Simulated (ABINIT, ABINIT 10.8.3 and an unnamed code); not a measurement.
# CsPbCl3 (R32): Bethe-Salpeter spectra with ABINIT

Aim: the absorption spectrum of CsPbCl3 (R32) with electron-hole interaction, and what each part of the kernel does.

Method: LDA and many-body steps on it, plane waves, in ABINIT 10.8.3 and the unnamed code.

Report form: the programs' logs are mostly left out.

**1. The starting structure**

The structure is trigonal, space group R32 (No. 155). The conventional cell has a = 8.006 Å, b = 8.006 Å, c = 9.887 Å, α = 90.00°, β = 90.00°, γ = 120.00°. Nearest to Cs lie 12 Cl at 3.85 to 4.15 Å. Nearest to Pb lie 6 Cl at 2.84 Å. Cl has 2 Pb at 2.84 Å and 4 Cs at 3.85 to 4.15 Å nearest. Farther neighbours and most contacts between anions are not listed.

The cell and positions are those that the Materials Project relaxed with its own functionals (PBE, PBE+U or r2SCAN), kept fixed. Spin-orbit coupling is left out unless a step names it.

**2. Empty states on the mesh, 2×2×2 mesh, 121 bands**

This step: ABINIT 10.8.3; DFT, LDA, plane waves, norm-conserving pseudopotentials.

The sums over transitions need many empty states on a uniform mesh; this step solves for them.

run.abi reads:

```
acell 3*1.0 Angstrom
rprim 
  4.003155115600 2.311222683600 3.295555457400
  -4.003155115600 2.311222683600 3.295555457400
  0.000000000000 -4.622445367199 3.295555457400
ntypat 3
znucl 55 82 17
natom 5
typat 1 2 3 3 3
xred 
  0.500000000000 0.500000000000 0.500000000000
  0.000000000000 -0.000000000000 0.000000000000
  0.500000000000 0.018600300000 0.981399700000
  0.018600300000 0.981399700000 0.500000000000
  0.981399700000 0.500000000000 0.018600300000
pp_dirpath "pseudos"
pseudos "Cs.upf, Pb.upf, Cl.upf"
ecut 24
ngkpt 2 2 2
nshiftk 1
shiftk 0 0 0
kptopt 1
chksymbreak 0
iscf -2
irdden 1
istwfk *1
nband 121
nbdbuf 10
tolwfr 1e-09
nstep 60
prtvol 0
indata_prefix "in"
outdata_prefix "out"
tmpdata_prefix "tmp"
```

Run with:

```sh
$ OMP_NUM_THREADS=1 mpirun -n 4 abinit run.abi > log
```

Hardware: 4 MPI ranks of Arm Neoverse N1, shared host.

Numbers from this step:

| Quantity | Value |
| --- | --- |
| gap | 1.968 eV |
| k of the valence top | 0.5, 0.5, 0.5 |
| k of the conduction bottom | 0.5, 0.5, 0.5 |
| least direct gap | 1.968 eV |
| k points computed | 4 |
| lowest point of the top converged band, above the valence top | 30.21 eV |

On this mesh the gap is 1.968 eV.

The density comes from a self-consistent run that is not shown.

**3. Screening, 2×2×2 mesh, 111 bands, screening to 98 eV**

The RPA dielectric matrix is built and inverted for each q.

This step: RPA screening on LDA, plane waves, norm-conserving pseudopotentials.

run.abi: that of step 2 with these lines changed.

```diff
@@ -23,10 +23,11 @@
 chksymbreak 0
-iscf -2
-irdden 1
 istwfk *1
-nband 121
-nbdbuf 10
-tolwfr 1e-09
-nstep 60
-prtvol 0
+occopt 1
+irdwfk 1
+optdriver 3
+nband 111
+ecuteps 3.6
+inclvkb 2
+awtr 1
+symchi 1
 indata_prefix "in"
```

This step gave:

| Item | Value |
| --- | --- |
| ε∞ with local fields, on this mesh, along the program's q direction | 6.958 |
| the same without local fields | 8.004 |
| plasma frequency | 18.21 eV |
| plane waves in the screening matrix | 413 |

Local fields lower ε∞ by 13 %. On a Γ-centred mesh this coarse the value itself is usually too large, while a short band sum pulls it down.

**4. Self-energy, 2×2×2 mesh, 111 bands, screening to 98 eV**

The self-energy is evaluated for the states that the input lists, and the levels follow from it, in one-shot runs by the linearised quasiparticle equation.

This step: G0W0 on LDA, plane waves, norm-conserving pseudopotentials.

run.abi: that of step 3 with these lines changed.

```diff
@@ -26,8 +26,17 @@
 irdwfk 1
-optdriver 3
+optdriver 4
 nband 111
+gwcalctyp 0
+ecutsigx 24
+symsigma 1
+nkptgw 2
+kptgw 
+  0.5000000000 0.5000000000 0.5000000000
+  0.0000000000 0.0000000000 0.0000000000
+bdgw 
+  20 25
+  20 25
 ecuteps 3.6
-inclvkb 2
-awtr 1
-symchi 1
+irdscr 1
+ppmodel 1
 indata_prefix "in"
```

This step gave:

* G0W0 gap on the points computed: 3.386 eV
* starting gap on the mesh: 1.968 eV
* k of the valence top: 0.5, 0.5, 0.5
* k of the conduction bottom: 0.5, 0.5, 0.5
* least direct G0W0 gap on the computed points: 3.386 eV

The gap on the mesh goes from 1.97 eV to 3.39 eV, a correction of +1.42 eV.

The gap opens by 1.418 eV; the next steps shift the empty bands rigidly by 1.418 eV.

**5. Excitons**

Optical absorption needs the electron-hole interaction, solved here in a basis of vertical transitions on the mesh.

This step: Bethe-Salpeter equation on LDA with a scissors shift, plane waves, norm-conserving pseudopotentials.

run.abi: that of step 4 with these lines changed.

```diff
@@ -26,17 +26,17 @@
 irdwfk 1
-optdriver 4
-nband 111
-gwcalctyp 0
-ecutsigx 24
-symsigma 1
-nkptgw 2
-kptgw 
-  0.5000000000 0.5000000000 0.5000000000
-  0.0000000000 0.0000000000 0.0000000000
-bdgw 
-  20 25
-  20 25
+optdriver 99
+bs_calctype 1
+mbpt_sciss 1.418 eV
+bs_loband 14
+nband 32
+bs_exchange_term 1
+bs_coulomb_term 11
+bs_coupling 0
+bs_algorithm 1
+bs_freq_mesh 0 9 0.05 eV
+zcut 0.15 eV
 ecuteps 3.6
+ecutwfn 12
+inclvkb 2
 irdscr 1
-ppmodel 1
 indata_prefix "in"
```

Numbers from this step:

```yaml
direct_gap_of_the_transition_levels: 3.386 eV
transitions_in_the_window: 720
first_strong_exciton_over_a_fiftieth_of_the_strongest_listed: 2.782 eV
lowest_state: 2.782 eV
binding_of_the_lowest_state_below_the_direct_gap: 0.6041 eV
coulomb_term_of_one_mesh_cell: 0.5176 eV
```

The binding is 1.2 times the screened Coulomb term of one mesh cell (0.52 eV), so it is not shown settled.

The lowest state lies at 2.782 eV, 0.604 eV under the direct gap.

Lines within 3 meV are set at the lowest of them, and the highest group, which the list may cut short, is left out. Lines of the exciton spectrum (strongest = 100):

```csv
position (eV),lines merged,"oscillator strength, relative"
2.782,3,100
3.977,2,44
3.983,1,22
4.209,1,0.0
4.219,2,0.0
4.527,3,5.4
4.557,3,6.5
```

The ε₂ has structure finer than the step of the table below, so its rows give means over 0.25 eV, whole bins alone (the curve runs from 0 to 9 eV). Peaks (eV: height): BSE 2.800: 27.6, 4.000: 18.7, 4.950: 7.77; no electron-hole interaction 3.400: 13.9, 4.650: 17.5, 5.800: 15.9; Kohn-Sham, no shift 1.950: 13.8, 3.250: 17.6, 4.400: 16.1, 7.550: 3.48.

Mean over the three Cartesian directions of q; broadening 0.15 eV; transition window only. Limits: finite bands, cutoff and mesh; exchange with frozen shells missing; no spin-orbit coupling; coarse k mesh; exciton not shown settled in the k mesh. Table of ε₂ by photon energy; means over each step:

```csv
photon energy (eV),BSE,no electron-hole interaction,"Kohn-Sham, no shift"
0.25,0.0387,0.0152,0.0605
0.50,0.0808,0.0312,0.131
0.75,0.130,0.0487,0.226
1.00,0.194,0.0689,0.380
1.25,0.282,0.0934,0.682
1.50,0.416,0.125,1.51
1.75,0.644,0.167,5.24
2.00,1.10,0.229,11.3
2.25,2.28,0.327,3.93
2.50,7.06,0.504,1.89
2.75,22.4,0.900,2.23
3.00,10.8,2.16,5.97
3.25,3.63,8.25,14.5
3.50,3.07,9.24,6.06
3.75,7.16,2.79,3.89
4.00,15.6,1.84,3.81
4.25,6.28,2.82,9.84
4.50,5.04,9.35,12.1
4.75,4.91,12.8,7.40
5.00,6.32,4.60,6.01
5.25,2.55,3.76,3.02
5.50,1.99,4.69,2.43
5.75,1.23,12.8,1.66
6.00,1.17,9.37,1.04
6.25,1.77,7.54,0.946
6.50,1.64,4.70,1.26
6.75,1.22,2.79,1.44
7.00,0.806,2.22,1.79
7.25,0.990,1.36,2.24
7.50,2.13,1.03,3.23
7.75,1.88,0.949,3.31
8.00,2.06,1.42,2.84
8.25,2.19,1.49,2.05
8.50,2.68,1.91,1.92
8.75,2.24,2.56,1.51
```

**6. Triplet (no exchange term)**

run.abi: that of step 5 with these lines changed.

```diff
@@ -30,4 +30,4 @@
 bs_loband 14
-nband 32
-bs_exchange_term 1
+nband 25
+bs_exchange_term 0
 bs_coulomb_term 11
@@ -35,3 +35,3 @@
 bs_algorithm 1
-bs_freq_mesh 0 9 0.05 eV
+bs_freq_mesh 0 7 0.05 eV
 zcut 0.15 eV
```

The lowest triplet lies at 2.633 eV; without spin-orbit coupling triplets are dark, so no spectrum is read.

**7. Beyond Tamm-Dancoff**

run.abi: that of step 6 with these lines changed.

```diff
@@ -31,5 +31,5 @@
 nband 25
-bs_exchange_term 0
+bs_exchange_term 1
 bs_coulomb_term 11
-bs_coupling 0
+bs_coupling 1
 bs_algorithm 1
```

This step gave:

- direct gap of the transition levels: 3.386 eV
- transitions in the window: 216
- lowest state: 2.78 eV
- binding of the lowest state below the direct gap: 0.6060 eV
- Coulomb term of one mesh cell: 0.5176 eV

The binding is 1.2 times the screened Coulomb term of one mesh cell (0.52 eV), so it is not shown settled.

The lowest state lies at 2.780 eV, 0.606 eV under the direct gap.

**8. Dielectric constant by perturbation theory**

This step: unnamed code; DFT, LDA, linear response to an electric field, plane waves, PAW.

ε∞ sets how strongly the crystal screens. Perturbation theory gives it with local fields and without a sum over empty bands.

input.yaml reads:

```yaml
crystal:
  lattice:
    - [4.0031551156, 2.3112226836, 3.2955554574]
    - [-4.0031551156, 2.3112226836, 3.2955554574]
    - [0.0, -4.6224453672, 3.2955554574]
  atoms:
    - { symbol: Cs, position: [0.5, 0.5, 0.5] }
    - { symbol: Pb, position: [0.0, 0.0, 0.0] }
    - { symbol: Cl, position: [0.5, 0.0186003, 0.9813997] }
    - { symbol: Cl, position: [0.0186003, 0.9813997, 0.5] }
    - { symbol: Cl, position: [0.9813997, 0.5, 0.0186003] }
kpoints:
  mp_grid: { grid: [4, 4, 4] }
hamiltonian:
  xc: lda
scf:
  occupations: { method: fixed }
dielectric: {}
```

Run with:

```sh
$ dft run input.yaml --threads 4 --pin off --max-ram 5529MiB --backend cpu --events-out ev --progress --plain --runs-dir out
```

It took 1.9 min on 4 threads; peak memory 1.4 GiB; 7.3 min of CPU time.

The field response gives a mean ε∞ of 3.97, which the model screening below takes as its input.

**9. Model screening**

This step: ABINIT 10.8.3; Bethe-Salpeter equation on LDA with a scissors shift, plane waves, norm-conserving pseudopotentials.

run.abi: that of step 7 with these lines changed.

```diff
@@ -30,8 +30,8 @@
 bs_loband 14
-nband 25
+nband 32
 bs_exchange_term 1
-bs_coulomb_term 11
-bs_coupling 1
-bs_algorithm 1
-bs_freq_mesh 0 7 0.05 eV
+bs_coulomb_term 21
+bs_coupling 0
+bs_algorithm 2
+bs_freq_mesh 0 9 0.05 eV
 zcut 0.15 eV
@@ -40,3 +40,6 @@
 inclvkb 2
-irdscr 1
+mdf_epsinf 3.97
+irdden 1
+bs_haydock_niter 300
+bs_haydock_tol -0.02 0
 indata_prefix "in"
```

Run with:

```sh
$ OMP_NUM_THREADS=1 mpirun -n 4 abinit run.abi > log
```

This step gave:

| Property | Result |
| --- | --- |
| direct gap of the transition levels | 3.386 eV |
| transitions in the window | 720 |
| Coulomb term of one mesh cell | 0.9068 eV |

The ε₂ has structure finer than the step of the table below, so its rows give means over 0.25 eV, whole bins alone (the curve runs from 0 to 9 eV). Peaks (eV: height): BSE 2.550: 21.7, 3.750: 20.5, 4.750: 11.7; no electron-hole interaction 3.400: 13.9, 4.650: 17.5, 5.800: 15.9; Kohn-Sham, no shift 1.950: 13.8, 3.250: 17.6, 4.400: 16.1, 7.550: 3.48.

Mean over the three Cartesian directions of q; broadening 0.15 eV; transition window only. Limits: finite bands, cutoff and mesh; exchange with frozen shells missing; no spin-orbit coupling; coarse k mesh; exciton not shown settled in the k mesh. ε₂ against photon energy; means over each step:

```csv
photon energy (eV),BSE,no electron-hole interaction,"Kohn-Sham, no shift"
0.25,0.0422,0.0152,0.0605
0.50,0.0886,0.0312,0.131
0.75,0.145,0.0487,0.226
1.00,0.219,0.0689,0.380
1.25,0.328,0.0934,0.682
1.50,0.507,0.125,1.51
1.75,0.854,0.167,5.24
2.00,1.72,0.229,11.3
2.25,5.06,0.327,3.93
2.50,17.0,0.504,1.89
2.75,9.26,0.900,2.23
3.00,3.20,2.16,5.97
3.25,2.94,8.25,14.5
3.50,7.19,9.24,6.06
3.75,16.9,2.79,3.89
4.00,6.89,1.84,3.81
4.25,4.90,2.82,9.84
4.50,5.48,9.35,12.1
4.75,9.90,12.8,7.40
5.00,4.87,4.60,6.01
5.25,2.33,3.76,3.02
5.50,1.93,4.69,2.43
5.75,1.48,12.8,1.66
6.00,1.84,9.37,1.04
6.25,1.55,7.54,0.946
6.50,0.966,4.70,1.26
6.75,0.836,2.79,1.44
7.00,1.04,2.22,1.79
7.25,1.81,1.36,2.24
7.50,1.73,1.03,3.23
7.75,2.08,0.949,3.31
8.00,2.49,1.42,2.84
8.25,2.71,1.49,2.05
8.50,2.41,1.91,1.92
8.75,1.83,2.56,1.51
```

**10. Empty states on the mesh, 4×4×4 mesh, 39 bands**

This step: DFT, LDA, plane waves, norm-conserving pseudopotentials.

run.abi: that of step 9 with these lines changed.

```diff
@@ -18,28 +18,15 @@
 ecut 24
-ngkpt 2 2 2
+ngkpt 4 4 4
 nshiftk 1
-shiftk 0 0 0
-kptopt 1
+shiftk 0.11 0.21 0.31
+kptopt 3
 chksymbreak 0
+iscf -2
+irdden 1
 istwfk *1
-occopt 1
-irdwfk 1
-optdriver 99
-bs_calctype 1
-mbpt_sciss 1.418 eV
-bs_loband 14
-nband 32
-bs_exchange_term 1
-bs_coulomb_term 21
-bs_coupling 0
-bs_algorithm 2
-bs_freq_mesh 0 9 0.05 eV
-zcut 0.15 eV
-ecuteps 3.6
-ecutwfn 12
-inclvkb 2
-mdf_epsinf 3.97
-irdden 1
-bs_haydock_niter 300
-bs_haydock_tol -0.02 0
+nband 39
+nbdbuf 4
+tolwfr 1e-09
+nstep 60
+prtvol 0
 indata_prefix "in"
```

This step gave:

- gap: 2.166 eV
- k of the valence top: -0.4725, -0.4475, -0.4225
- k of the conduction bottom: -0.4725, -0.4475, -0.4225
- least direct gap: 2.166 eV
- k points computed: 64
- lowest point of the top converged band, above the valence top: 7.992 eV

On this mesh the gap is 2.166 eV.

**11. Denser, shifted k mesh (4×4×4)**

This step: Bethe-Salpeter equation on LDA with a scissors shift, plane waves, norm-conserving pseudopotentials.

run.abi: that of step 10 with these lines changed.

```diff
@@ -23,10 +23,23 @@
 chksymbreak 0
-iscf -2
+istwfk *1
+occopt 1
+irdwfk 1
+optdriver 99
+bs_calctype 1
+mbpt_sciss 1.418 eV
+bs_loband 14
+nband 32
+bs_exchange_term 1
+bs_coulomb_term 21
+bs_coupling 0
+bs_algorithm 2
+bs_freq_mesh 0 10 0.1 eV
+zcut 0.15 eV
+ecuteps 3
+ecutwfn 12
+inclvkb 2
+mdf_epsinf 3.97
 irdden 1
-istwfk *1
-nband 39
-nbdbuf 4
-tolwfr 1e-09
-nstep 60
-prtvol 0
+bs_haydock_niter 300
+bs_haydock_tol -0.02 0
 indata_prefix "in"
```

This step gave:

| Quantity | Value |
| --- | --- |
| direct gap of the transition levels | 3.584 eV |
| transitions in the window | 5760 |
| Coulomb term of one mesh cell | 0.4534 eV |

**12. Empty states on the mesh, 4×4×4 mesh, 39 bands**

This step: DFT, LDA, plane waves, norm-conserving pseudopotentials.

run.abi: that of step 11 with these lines changed.

```diff
@@ -23,23 +23,10 @@
 chksymbreak 0
+iscf -2
+irdden 1
 istwfk *1
-occopt 1
-irdwfk 1
-optdriver 99
-bs_calctype 1
-mbpt_sciss 1.418 eV
-bs_loband 14
-nband 32
-bs_exchange_term 1
-bs_coulomb_term 21
-bs_coupling 0
-bs_algorithm 2
-bs_freq_mesh 0 10 0.1 eV
-zcut 0.15 eV
-ecuteps 3
-ecutwfn 12
-inclvkb 2
-mdf_epsinf 3.97
-irdden 1
-bs_haydock_niter 300
-bs_haydock_tol -0.02 0
+nband 39
+nbdbuf 4
+tolwfr 1e-09
+nstep 60
+prtvol 0
 indata_prefix "in"
```

Numbers from this step:

```yaml
gap: 2.166 eV
k_of_the_valence_top: -0.4725, -0.4475, -0.4225
k_of_the_conduction_bottom: -0.4725, -0.4475, -0.4225
least_direct_gap: 2.166 eV
k_points_computed: 64
lowest_point_of_the_top_converged_band_above_the_valence_top: 7.992 eV
```

On this mesh the gap is 2.166 eV.

[end of part 1 of 2]

[Paths, hosts, dates, memory and timing lines, banners, echoed tables and standing remarks are left out of the program output.]

[Logs are printed without paths, hosts, clocks, repeated set-up lines and the standing remarks that a program may print on its own settings, such as how far it seeks lower states.]

[Runs of the session that timed out or met a known fault of the program may be left out.]

[Hosts, paths, dates, database ids (printed as entryN), source tags and the programs' standing remarks are cut or masked in the printed files.]

[G0W0 gaps are taken among the corrected bands and points alone; a level outside them can change the order at an edge.]

[Where the unnamed code stands beside ABINIT at settings called matched, ABINIT's density can come from a denser mesh and the files from another edition; pairs whose starting gaps differed by over 0.03 eV were left out, so agreement reads better than it is.]
